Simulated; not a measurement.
**Sn wire along [110], 24 atoms a period, H-terminated: bands by functional**

Aim: is the Sn wire along [110], 24 atoms a period, H-terminated a metal or a semiconductor?

Calculated with an electronic-structure code; DFT PBE, plane waves, PAW; relaxation of a wire's period; PAW set soft_1, in the first sound run; inputs show where later runs differ.

### 1. The starting structure

The cell holds 40 atoms: 16 H and 24 Sn. Its edges and angles: a = 23.783 Å, b = 21.413 Å, c = 4.702 Å, α = 90.0°, β = 90.0°, γ = 90.0°. Vacuum lies along a and b. The structure's axis is c.

### 2. Relaxing the period

Band widths follow the bond lengths, so the wire is relaxed first. The atoms and the third cell vector are free; the box across stays fixed as vacuum. A Fermi-Dirac smearing is set since the result may be a metal. The pressure printed is a third of the stress's trace over the whole box, vacuum included; only the stress along the axis is relaxed.

input.yaml

```yaml
crystal:
  lattice:
    - [23.783, 0.0, 0.0]
    - [0.0, 21.413, 0.0]
    - [0.0, 0.0, 4.7022600949]
  atoms:
    - { symbol: H, position: [0.142959257, 0.511838515, 0.0] }
    - { symbol: Sn, position: [0.185441827, 0.445109471, 0.0] }
    - { symbol: Sn, position: [0.395150442, 0.554908661, 0.0] }
    - { symbol: Sn, position: [0.395150442, 0.77450704, 0.0] }
    - { symbol: H, position: [0.437633013, 0.841236084, 0.0] }
    - { symbol: Sn, position: [0.465053314, 0.664707851, 0.0] }
    - { symbol: Sn, position: [0.465053314, 0.445109471, 0.0] }
    - { symbol: Sn, position: [0.67476193, 0.554908661, 0.0] }
    - { symbol: Sn, position: [0.67476193, 0.77450704, 0.0] }
    - { symbol: H, position: [0.7172445, 0.841236084, 0.0] }
    - { symbol: Sn, position: [0.744664801, 0.664707851, 0.0] }
    - { symbol: Sn, position: [0.744664801, 0.445109471, 0.0] }
    - { symbol: H, position: [0.212862128, 0.664707851, 0.196131437] }
    - { symbol: H, position: [0.787147372, 0.664707851, 0.303868563] }
    - { symbol: Sn, position: [0.255344699, 0.664707851, 0.5] }
    - { symbol: Sn, position: [0.255344699, 0.445109471, 0.5] }
    - { symbol: H, position: [0.282765, 0.268581238, 0.5] }
    - { symbol: H, position: [0.282765, 0.841236084, 0.5] }
    - { symbol: Sn, position: [0.325247571, 0.335310282, 0.5] }
    - { symbol: Sn, position: [0.325247571, 0.554908661, 0.5] }
    - { symbol: Sn, position: [0.325247571, 0.77450704, 0.5] }
    - { symbol: Sn, position: [0.534956186, 0.225511092, 0.5] }
    - { symbol: Sn, position: [0.534956186, 0.664707851, 0.5] }
    - { symbol: Sn, position: [0.534956186, 0.445109471, 0.5] }
    - { symbol: H, position: [0.562376487, 0.841236084, 0.5] }
    - { symbol: H, position: [0.577438756, 0.158782048, 0.5] }
    - { symbol: Sn, position: [0.604859058, 0.335310282, 0.5] }
    - { symbol: Sn, position: [0.604859058, 0.554908661, 0.5] }
    - { symbol: Sn, position: [0.604859058, 0.77450704, 0.5] }
    - { symbol: Sn, position: [0.814567673, 0.445109471, 0.5] }
    - { symbol: H, position: [0.857050244, 0.378380428, 0.5] }
    - { symbol: H, position: [0.857050244, 0.511838515, 0.5] }
    - { symbol: H, position: [0.787147372, 0.664707851, 0.696131437] }
    - { symbol: H, position: [0.212862128, 0.664707851, 0.803868563] }
    - { symbol: H, position: [0.142959257, 0.378380428, 0.0] }
    - { symbol: Sn, position: [0.395150442, 0.335310282, 0.0] }
    - { symbol: H, position: [0.422570744, 0.158782048, 0.0] }
    - { symbol: Sn, position: [0.465053314, 0.225511092, 0.0] }
    - { symbol: Sn, position: [0.67476193, 0.335310282, 0.0] }
    - { symbol: H, position: [0.7172445, 0.268581238, 0.0] }
kpoints:
  mp_grid: { grid: [1, 1, 18] }
scf:
  occupations: { method: fermi_dirac, width: 0.05 }
hamiltonian:
  xc: pbe
  pseudopotentials: { kind: paw, paw: { folder: soft_1 } }
relax:
  cell: { fix: [a, b, alpha, beta, gamma] }
  max_steps: 45
  f_tol: 0.03
```

The run is started by

```
$ dft run input.yaml --threads 8 --pin off --max-ram 16384MiB --backend cpu --events-out ev --progress --plain --runs-dir out
```

Numbers of over 12 decimals in the logs are rounded to 6 here.

The log of the run:

```text
Engine: dft, aarch64-unknown-linux-gnu
Pseudopotentials: kind: paw
Pseudopotential: H, paw, valence charge 1, recommended cutoff 420 eV (normal), soft_1/H.paw
Pseudopotential: Sn, paw, valence charge 14, recommended cutoff 420 eV (normal), soft_1/Sn.paw
Functional definition: PBE
  parameter kappa = 0.804
  parameter beta = 0.066725
  exchange = pbe_x(kappa = kappa, mu = beta*pi^2/3)
  correlation = pbe_c(beta = beta)
Crystal: 40 atoms, lattice volume = 2394.698 Å³
Basis set: ecut = 420 eV, 46823 PW (Γ), exchange–correlation on 320×288×64 points (8 copies of the dense FFT grid, shifted against one another)
Bands: 216, of which v1, the nominal top of the filled ones, is band 176 counted from 1 (175 counted from 0)
Symmetry: 4 space group operations
Space group: Pma2 (ITA 28), of the structure as read, at distance tolerance 1.3e-4 Å
k-points: 10 of 18
Non-local potential: H, projectors of the file, l = 0: 2, l = 1: 1
Non-local potential: Sn, projectors of the file, l = 0: 2, l = 1: 2, l = 2: 2, l = 3: 1
PAW form: soft (Blöchl's): semilocal exchange-correlation on the pseudo side does not see the compensation charge
PAW one-centre angular grid: H, 110 points (default); XC on 64 Gauss nodes
PAW one-centre angular grid: Sn, 590 points (default); XC on 64 Gauss nodes
Initial density: superposition of atomic densities (neutral atoms: chi_scale 0, normalization atom)
Initial wavefunctions: pseudopotential atomic-orbital guess
Functional: x = pbe(κ = 0.804, μ = 0.219515), c = pbe(β = 0.066725)
SCF iter   1: F=—  HF=-144834.319331 eV  |F-HF|=—  |Δ(HF+E_count)|=         —  Δρ=2.59e-2  dr2=1.73e1  ethr=3.10e-3  ⟨swp⟩=6.7  Hψ=9315  notcnv=0  defer=94
preconditioner: auto → Resta (q_TF=auto, 1.982 Å⁻¹)  ε∞=2.1  [insulator: Δε(μ)=0.260 eV  Ē_g=7.565 eV  σ=0.050 eV  W_gap=0.86  n_scr=336 (ndim 8)  ℏωp=8.0 eV  f_vac=0.524  D(μ)=0.29/eV (n_scr^D=0)  ε∞_Penn≈2.1  vacuum switching on, ρ_ref=4.2e-3 e/Å³]
SCF iter   2: F=—  HF=-144830.533826 eV  |F-HF|=—  |Δ(HF+E_count)|=    3.79e0  Δρ=1.04e-2  dr2=4.36e0  ethr=3.10e-3  ⟨swp⟩=3.0  Hψ=3029  notcnv=0  defer=280
SCF iter   3: F=—  HF=-144830.097956 eV  |F-HF|=—  |Δ(HF+E_count)|=   4.36e-1  Δρ=4.74e-3  dr2=3.16e0  ethr=1.24e-3  ⟨swp⟩=3.5  Hψ=3060  notcnv=0  defer=279
SCF iter   4: F=—  HF=-144829.722663 eV  |F-HF|=—  |Δ(HF+E_count)|=   3.75e-1  Δρ=1.51e-3  dr2=2.37e-1  ethr=8.98e-4  ⟨swp⟩=3.5  Hψ=2677  notcnv=0  defer=279
SCF iter   5: F=—  HF=-144829.720682 eV  |F-HF|=—  |Δ(HF+E_count)|=   1.98e-3  Δρ=6.58e-4  dr2=4.90e-2  ethr=6.75e-5  ⟨swp⟩=2.3  Hψ=2639  notcnv=0  defer=278
SCF iter   6: F=—  HF=-144829.720998 eV  |F-HF|=—  |Δ(HF+E_count)|=   3.17e-4  Δρ=3.77e-4  dr2=9.54e-3  ethr=1.39e-5  ⟨swp⟩=2.2  Hψ=2388  notcnv=0  defer=274
SCF iter   7: F=—  HF=-144829.722602 eV  |F-HF|=—  |Δ(HF+E_count)|=   1.60e-3  Δρ=1.72e-4  dr2=9.04e-4  ethr=2.71e-6  ⟨swp⟩=2.0  Hψ=2223  notcnv=0  defer=274
SCF iter   8: F=—  HF=-144829.723605 eV  |F-HF|=—  |Δ(HF+E_count)|=   1.00e-3  Δρ=4.73e-5  dr2=1.32e-4  ethr=2.57e-7  ⟨swp⟩=2.0  Hψ=2446  notcnv=0  defer=274
SCF iter   9: F=—  HF=-144829.723707 eV  |F-HF|=—  |Δ(HF+E_count)|=   1.02e-4  Δρ=1.83e-5  dr2=3.74e-5  ethr=3.74e-8  ⟨swp⟩=2.0  Hψ=2447  notcnv=0  defer=274
SCF iter  10: F=—  HF=-144829.723740 eV  |F-HF|=—  |Δ(HF+E_count)|=   3.28e-5  Δρ=1.01e-5  dr2=8.89e-6  ethr=1.06e-8  ⟨swp⟩=2.0  Hψ=2553  notcnv=0  defer=274
SCF iter  11: F=—  HF=-144829.723743 eV  |F-HF|=—  |Δ(HF+E_count)|=   3.79e-6  Δρ=4.94e-6  dr2=9.51e-7  ethr=2.53e-9  ⟨swp⟩=2.0  Hψ=2336  notcnv=0  defer=274
SCF iter  12: F=—  HF=-144829.723745 eV  |F-HF|=—  |Δ(HF+E_count)|=   1.84e-6  Δρ=1.63e-6  dr2=1.85e-7  ethr=2.70e-10  ⟨swp⟩=2.0  Hψ=2447  notcnv=0  defer=274
SCF iter  13: F=-144829.723746 eV  HF=-144829.723746 eV  |F-HF|=8.47e-9  |Δ(HF+E_count)|=   2.15e-7  Δρ=4.54e-7  dr2=1.32e-8  ethr=2.84e-11  ⟨swp⟩=5.0  Hψ=6614  notcnv=0
SCF 1 converged in 13 iterations: F = -144829.723746 eV  dr2 = 1.32e-8
  greatest PAW one-centre occupation: 0.991 electrons in one spin orbital (limit 2), on the Sn atom at site 29 (counted from 0), in its partial waves of l = 2
relax step   1: F+E_penalty+E_count = -144829.72374551 eV  Δ(F+E_penalty+E_count) = +0.000e0 eV  max|allowed force component| = 1.972e-1 eV/Å  Δτ_max = 0.0000 Å  P = -0.314 GPa  Ω = 2394.698 Å³  fix = [a, b, alpha, beta, gamma]  reactions: a -0.363, b -0.431 GPa  (13 SCF iters, dr2 threshold 1.00e-7 eV, accepted)
Crystal: 40 atoms, lattice volume = 2401.495 Å³
Basis set: ecut = 420 eV, 46927 PW (Γ), exchange–correlation on 320×288×64 points (8 copies of the dense FFT grid, shifted against one another)
Initial density: handed on by an earlier stage of this run
Initial wavefunctions: those handed on with the density
iter 1 solved again at ethr=1.98e-4 eV; its pass at ethr=3.10e-3 eV (dr2=6.98e-1 eV) is discarded
SCF iter   1: F=—  HF=-144829.575533 eV  |F-HF|=—  |Δ(HF+E_count)|=         —  Δρ=5.96e-3  dr2=7.08e-1  ethr=1.98e-4  ⟨swp⟩=7.2  Hψ=9788  notcnv=0  defer=1
preconditioner: auto → Resta (q_TF=auto, 1.981 Å⁻¹)  ε∞=1.6  [insulator: Δε(μ)=0.639 eV  Ē_g=18.964 eV  σ=0.050 eV  W_gap=1.00  n_scr=336 (ndim 8)  ℏωp=14.2 eV  f_vac=0.574  D(μ)=0.01/eV (n_scr^D=0)  ε∞_Penn≈1.6  vacuum switching on, ρ_ref=2.6e-2 e/Å³]
SCF iter   2: F=—  HF=-144829.485027 eV  |F-HF|=—  |Δ(HF+E_count)|=   9.05e-2  Δρ=2.86e-3  dr2=2.62e-1  ethr=1.98e-4  ⟨swp⟩=5.8  Hψ=3509  notcnv=0  defer=88
SCF iter   3: F=—  HF=-144829.517403 eV  |F-HF|=—  |Δ(HF+E_count)|=   3.24e-2  Δρ=1.77e-3  dr2=4.65e-1  ethr=7.43e-5  ⟨swp⟩=4.1  Hψ=3960  notcnv=0  defer=285
SCF iter   4: F=—  HF=-144829.455754 eV  |F-HF|=—  |Δ(HF+E_count)|=   6.16e-2  Δρ=4.16e-4  dr2=9.70e-3  ethr=7.43e-5  ⟨swp⟩=3.2  Hψ=2518  notcnv=0  defer=283
SCF iter   5: F=—  HF=-144829.455667 eV  |F-HF|=—  |Δ(HF+E_count)|=   8.72e-5  Δρ=1.87e-4  dr2=4.47e-3  ethr=2.76e-6  ⟨swp⟩=2.2  Hψ=2649  notcnv=0  defer=283
SCF iter   6: F=—  HF=-144829.455192 eV  |F-HF|=—  |Δ(HF+E_count)|=   4.75e-4  Δρ=8.25e-5  dr2=3.06e-4  ethr=1.27e-6  ⟨swp⟩=1.7  Hψ=2307  notcnv=0  defer=281
SCF iter   7: F=—  HF=-144829.455126 eV  |F-HF|=—  |Δ(HF+E_count)|=   6.58e-5  Δρ=4.17e-5  dr2=3.89e-5  ethr=8.70e-8  ⟨swp⟩=2.0  Hψ=2482  notcnv=0  defer=281
SCF iter   8: F=—  HF=-144829.455147 eV  |F-HF|=—  |Δ(HF+E_count)|=   2.14e-5  Δρ=1.72e-5  dr2=2.10e-5  ethr=1.11e-8  ⟨swp⟩=2.0  Hψ=2438  notcnv=0  defer=281
SCF iter   9: F=—  HF=-144829.455149 eV  |F-HF|=—  |Δ(HF+E_count)|=   1.40e-6  Δρ=6.99e-6  dr2=4.92e-6  ethr=5.98e-9  ⟨swp⟩=2.0  Hψ=2230  notcnv=0  defer=281
[...]
SCF iter   6: F=—  HF=-144829.840933 eV  |F-HF|=—  |Δ(HF+E_count)|=   4.57e-6  Δρ=1.35e-7  dr2=2.85e-9  ethr=1.00e-12  ⟨swp⟩=3.0  Hψ=3021  notcnv=0
SCF iter   7: F=—  HF=-144829.840934 eV  |F-HF|=—  |Δ(HF+E_count)|=   5.27e-7  Δρ=5.34e-8  dr2=7.40e-10  ethr=1.00e-12  ⟨swp⟩=2.2  Hψ=2622  notcnv=0
SCF iter   8: F=-144829.840934 eV  HF=-144829.840934 eV  |F-HF|=8.59e-9  |Δ(HF+E_count)|=   4.83e-9  Δρ=2.09e-8  dr2=5.46e-11  ethr=1.00e-12  ⟨swp⟩=4.1  Hψ=6101  notcnv=0
SCF 5 converged in 8 iterations: F = -144829.840934 eV  dr2 = 5.46e-11
  greatest PAW one-centre occupation: 0.991 electrons in one spin orbital (limit 2), on the Sn atom at site 1 (counted from 0), in its partial waves of l = 2
relax step   5: F+E_penalty+E_count = -144829.84093400 eV  Δ(F+E_penalty+E_count) = -8.696e-4 eV  max|allowed force component| = 2.513e-2 eV/Å  Δτ_max = 0.0000 Å  P = -0.023 GPa  Ω = 2405.774 Å³  fix = [a, b, alpha, beta, gamma]  reactions: a -0.027, b -0.032 GPa  stress off target by 1.10e-2 GPa on what of the cell is left free  SCF on the basis re-selected at this cell (its energy is not comparable with the rows above)  (8 SCF iters)
basis re-selected at this cell: Δ(F+E_penalty+E_count) = -8.696e-4 eV, ΔP = +0.000 GPa vs the last step (what re-selecting the basis moved, of the pressure what is left beyond the Pulay correction that the steps carried, after the strain that the cell walked since its last selection, with what the two solves' SCF thresholds leave and, on support functions, any second-order correction that the steps lacked; it is no m [...]
SCF converged after 8 iterations
Free energy (F): -144829.840934 eV
Harris-Foulkes:  -144829.840934 eV  (|F-HF|=8.59e-9)
Internal energy: -144829.840735 eV  (E = F + TS)
E sigma→0 (E₀):  -144829.840834 eV
Entropy (-TS):   -0.000199 eV (-0.005 meV/atom)
Fermi energy:    -0.159740 eV
--- Per-component energies (eV) ---
  E_band       = -5687.858480
  E_kinetic    = 4225.178421
  E_local      = -176932.911110  (includes V_loc(G=0)·N_el)
  E_nonlocal   = 3485.696351
  E_hartree    = 86709.743853
  E_xc         = -3137.532204
  E_vxc        = -2076.708397  (∫ρ·V_xc dr)
  E_paw        = -104894.316858  (= ΣΔE_a)
  E_vpaw       = -7808.595298  (= ΣTr[D̂ρ^β])
  E_aug_tail   = -0.007077  (compensation charges beyond the density's cutoff)
  E_ewald      = 45714.307890
  E_smearing   = -0.000199  (= −TS)
  E_closure    = 0.000000  (closes the sum)
  Σ components = -144829.840934   (vs F -144829.840934, Δ=0.00e0)
--- Forces (eV/Å), atoms counted from 1 ---
  atom   1  H     -0.00010189     0.00441300     0.00000000
  atom   2  Sn    -0.00127836    -0.00218772    -0.00000000
  atom   3  Sn     0.01504224    -0.00725317    -0.00000000
  atom   4  Sn     0.01984622    -0.01466847    -0.00000000
  atom   5  H     -0.00056964     0.00008723     0.00000000
  atom   6  Sn    -0.01032879    -0.00160070    -0.00000000
  atom   7  Sn    -0.00768141     0.00180383     0.00000000
  atom   8  Sn     0.01262619     0.00300376     0.00000000
  atom   9  Sn    -0.00035195     0.01119617     0.00000000
  atom  10  H     -0.00003252     0.00057287     0.00000000
  atom  11  Sn    -0.00851886    -0.02512619    -0.00000000
  atom  12  Sn    -0.02040538     0.00603328     0.00000000
  atom  13  H     -0.00070680    -0.00032671    -0.00495022
  atom  14  H      0.00070680    -0.00032671     0.00495022
  atom  15  Sn     0.00851886    -0.02512619    -0.00000000
  atom  16  Sn     0.02040538     0.00603328     0.00000000
  atom  17  H      0.00156597     0.00011250     0.00000000
  atom  18  H      0.00003252     0.00057287     0.00000000
  atom  19  Sn    -0.00407927     0.00830405     0.00000000
  atom  20  Sn    -0.01262619     0.00300376     0.00000000
  atom  21  Sn     0.00035195     0.01119617     0.00000000
  atom  22  Sn     0.01796865     0.01356829     0.00000000
  atom  23  Sn     0.01032879    -0.00160070    -0.00000000
  atom  24  Sn     0.00768141     0.00180383     0.00000000
  atom  25  H      0.00056964     0.00008723     0.00000000
  atom  26  H     -0.00217343    -0.00108895    -0.00000000
  atom  27  Sn    -0.01723773     0.00676404     0.00000000
  atom  28  Sn    -0.01504224    -0.00725317    -0.00000000
  atom  29  Sn    -0.01984622    -0.01466847    -0.00000000
  atom  30  Sn     0.00127836    -0.00218772    -0.00000000
  atom  31  H     -0.00098718    -0.00328045    -0.00000000
  atom  32  H      0.00010189     0.00441300     0.00000000
  atom  33  H      0.00070680    -0.00032671    -0.00495022
  atom  34  H     -0.00070680    -0.00032671     0.00495022
  atom  35  H      0.00098718    -0.00328045    -0.00000000
  atom  36  Sn     0.01723773     0.00676404     0.00000000
  atom  37  H      0.00217343    -0.00108895    -0.00000000
  atom  38  Sn    -0.01796865     0.01356829     0.00000000
  atom  39  Sn     0.00407927     0.00830405     0.00000000
  atom  40  H     -0.00156597     0.00011250     0.00000000
  max |Σ_I F_I| component: 1.66e-7 eV/Å
--- Stress (GPa, compression-positive) ---
       -0.026860       0.000000       0.000000
        0.000000      -0.032432      -0.000000
        0.000000      -0.000000      -0.011024
  P = ⅓ Tr σ = -0.0234 GPa (-0.234 kbar)
--- Relaxed structure (4 steps of the walk, 3 accepted, 1 SCFs on fresh bases) ---
  F+E_penalty+E_count = -144829.84093400 eV   max|allowed force component| = 2.513e-2 eV/Å   (the final SCF, on the basis selected at the relaxed cell)
  cell:  # Å, volume = 2405.7745 Å³
    - [23.783, 0.0, 0.0]
    - [0.0, 21.413, 0.0]
    - [0.0, 0.0, 4.724009]
  atoms:
    - { symbol: H, position: [0.145076, 0.510202, 0] }
    - { symbol: Sn, position: [0.188865, 0.445391, 0] }
    - { symbol: Sn, position: [0.395401, 0.554481, 0] }
    - { symbol: Sn, position: [0.394220, 0.771561, 0] }
    - { symbol: H, position: [0.436550, 0.837913, 0] }
    - { symbol: Sn, position: [0.465343, 0.663863, 0] }
    - { symbol: Sn, position: [0.465261, 0.445057, 0] }
    - { symbol: Sn, position: [0.673922, 0.554444, 0] }
    - { symbol: Sn, position: [0.672712, 0.772169, 0] }
    - { symbol: H, position: [0.715193, 0.838459, 0] }
    - { symbol: Sn, position: [0.741646, 0.664448, 0] }
    - { symbol: Sn, position: [0.743902, 0.445640, 0] }
    - { symbol: H, position: [0.214809, 0.664379, 0.206479] }
    - { symbol: H, position: [0.785191, 0.664379, 0.293521] }
    - { symbol: Sn, position: [0.258354, 0.664448, 0.500000] }
    - { symbol: Sn, position: [0.256098, 0.445640, 0.500000] }
    - { symbol: H, position: [0.284970, 0.271922, 0.500000] }
    - { symbol: H, position: [0.284807, 0.838459, 0.500000] }
    - { symbol: Sn, position: [0.327377, 0.338448, 0.500000] }
    - { symbol: Sn, position: [0.326078, 0.554444, 0.500000] }
    - { symbol: Sn, position: [0.327288, 0.772169, 0.500000] }
    - { symbol: Sn, position: [0.533610, 0.228129, 0.500000] }
    - { symbol: Sn, position: [0.534657, 0.663863, 0.500000] }
    - { symbol: Sn, position: [0.534739, 0.445057, 0.500000] }
    - { symbol: H, position: [0.563450, 0.837913, 0.500000] }
    - { symbol: H, position: [0.576184, 0.161837, 0.500000] }
    - { symbol: Sn, position: [0.604442, 0.335822, 0.500000] }
    - { symbol: Sn, position: [0.604599, 0.554481, 0.500000] }
    - { symbol: Sn, position: [0.605780, 0.771561, 0.500000] }
    - { symbol: Sn, position: [0.811135, 0.445391, 0.500000] }
    - { symbol: H, position: [0.854989, 0.380632, 0.500000] }
    - { symbol: H, position: [0.854924, 0.510202, 0.500000] }
    - { symbol: H, position: [0.785191, 0.664379, 0.706479] }
    - { symbol: H, position: [0.214809, 0.664379, 0.793521] }
    - { symbol: H, position: [0.145011, 0.380632, 0] }
    - { symbol: Sn, position: [0.395558, 0.335822, 0] }
    - { symbol: H, position: [0.423816, 0.161837, 0] }
    - { symbol: Sn, position: [0.466390, 0.228129, 0] }
    - { symbol: Sn, position: [0.672623, 0.338448, 0] }
    - { symbol: H, position: [0.715030, 0.271922, 0] }
```

Wall time 8 min (8 threads of Arm Neoverse V2, shared host); peak memory 13 GiB; 63 min of CPU time.

Step by step:

```csv
step,energy less that of the first step (eV),largest force component (eV/Å),pressure (GPa),volume (Å³)
1,0.0000,0.1972,-0.31,2394.70
2,0.2686,0.9755,0.30,2401.49
3,-0.1129,0.0509,-0.07,2405.64
4,-0.1163,0.0251,-0.02,2405.77
5*,-0.1172,0.0251,-0.02,2405.77
```

Relaxation steps marked * repeat the geometry before them on a plane-wave basis chosen anew for their cell, so energy and pressure can jump there. Relaxation step 2 was tried and not accepted.

The run keeps the 4 symmetry operations that it works with, so distortions that break them were not tested.

```csv
cell as run,before,after,change
c (Å),4.702,4.724,+0.5 %
```

The atoms that moved most (Å, along periodic axes as changes of fractional coordinates times the final cell, across vacuum about the mean position):

```csv
atom,dx,dy,dz,length
H17,0.053,0.072,0.000,0.089
H40,-0.053,0.072,0.000,0.089
Sn39,-0.051,0.067,0.000,0.084
Sn19,0.051,0.067,0.000,0.084
Sn2,0.082,0.006,0.000,0.082
Sn30,-0.082,0.006,0.000,0.082
H18,0.049,-0.059,0.000,0.077
H10,-0.049,-0.059,0.000,0.077
```

The relaxed structure:

```cif
data_structure
_symmetry_space_group_name_H-M 'P 1'
_symmetry_Int_Tables_number 1
_cell_length_a 23.7830
_cell_length_b 21.4130
_cell_length_c 4.7240
_cell_angle_alpha 90.000
_cell_angle_beta 90.000
_cell_angle_gamma 90.000
_cell_volume 2405.77
loop_
_atom_site_label
_atom_site_type_symbol
_atom_site_fract_x
_atom_site_fract_y
_atom_site_fract_z
_atom_site_occupancy
H1 H 0.14508 0.51020 0.00000 1
Sn2 Sn 0.18886 0.44539 0.00000 1
Sn3 Sn 0.39540 0.55448 0.00000 1
Sn4 Sn 0.39422 0.77156 0.00000 1
H5 H 0.43655 0.83791 0.00000 1
Sn6 Sn 0.46534 0.66386 0.00000 1
Sn7 Sn 0.46526 0.44506 0.00000 1
Sn8 Sn 0.67392 0.55444 0.00000 1
Sn9 Sn 0.67271 0.77217 0.00000 1
H10 H 0.71519 0.83846 0.00000 1
Sn11 Sn 0.74165 0.66445 0.00000 1
Sn12 Sn 0.74390 0.44564 0.00000 1
H13 H 0.21481 0.66438 0.20648 1
H14 H 0.78519 0.66438 0.29352 1
Sn15 Sn 0.25835 0.66445 0.50000 1
Sn16 Sn 0.25610 0.44564 0.50000 1
H17 H 0.28497 0.27192 0.50000 1
H18 H 0.28481 0.83846 0.50000 1
Sn19 Sn 0.32738 0.33845 0.50000 1
Sn20 Sn 0.32608 0.55444 0.50000 1
Sn21 Sn 0.32729 0.77217 0.50000 1
Sn22 Sn 0.53361 0.22813 0.50000 1
Sn23 Sn 0.53466 0.66386 0.50000 1
Sn24 Sn 0.53474 0.44506 0.50000 1
H25 H 0.56345 0.83791 0.50000 1
H26 H 0.57618 0.16184 0.50000 1
Sn27 Sn 0.60444 0.33582 0.50000 1
Sn28 Sn 0.60460 0.55448 0.50000 1
Sn29 Sn 0.60578 0.77156 0.50000 1
Sn30 Sn 0.81114 0.44539 0.50000 1
H31 H 0.85499 0.38063 0.50000 1
H32 H 0.85492 0.51020 0.50000 1
H33 H 0.78519 0.66438 0.70648 1
H34 H 0.21481 0.66438 0.79352 1
H35 H 0.14501 0.38063 0.00000 1
Sn36 Sn 0.39556 0.33582 0.00000 1
H37 H 0.42382 0.16184 0.00000 1
Sn38 Sn 0.46639 0.22813 0.00000 1
Sn39 Sn 0.67262 0.33845 0.00000 1
H40 H 0.71503 0.27192 0.00000 1
```

Numbers from this step:

```yaml
energy_at_zero_smearing: -144829.8408 eV
cell_length_along_the_wire: 4.724 Å
```

The cell's length comes to 4.724 Å with spin left out.

[end of part 1 of 3]

[Logs are printed without paths, hosts, clocks, repeated set-up lines and the standing remarks that a program may print on its own settings, such as how far it seeks lower states.]

[Hosts, paths, dates, database ids (printed as entryN), source tags and the programs' standing remarks are cut or masked in the printed files.]
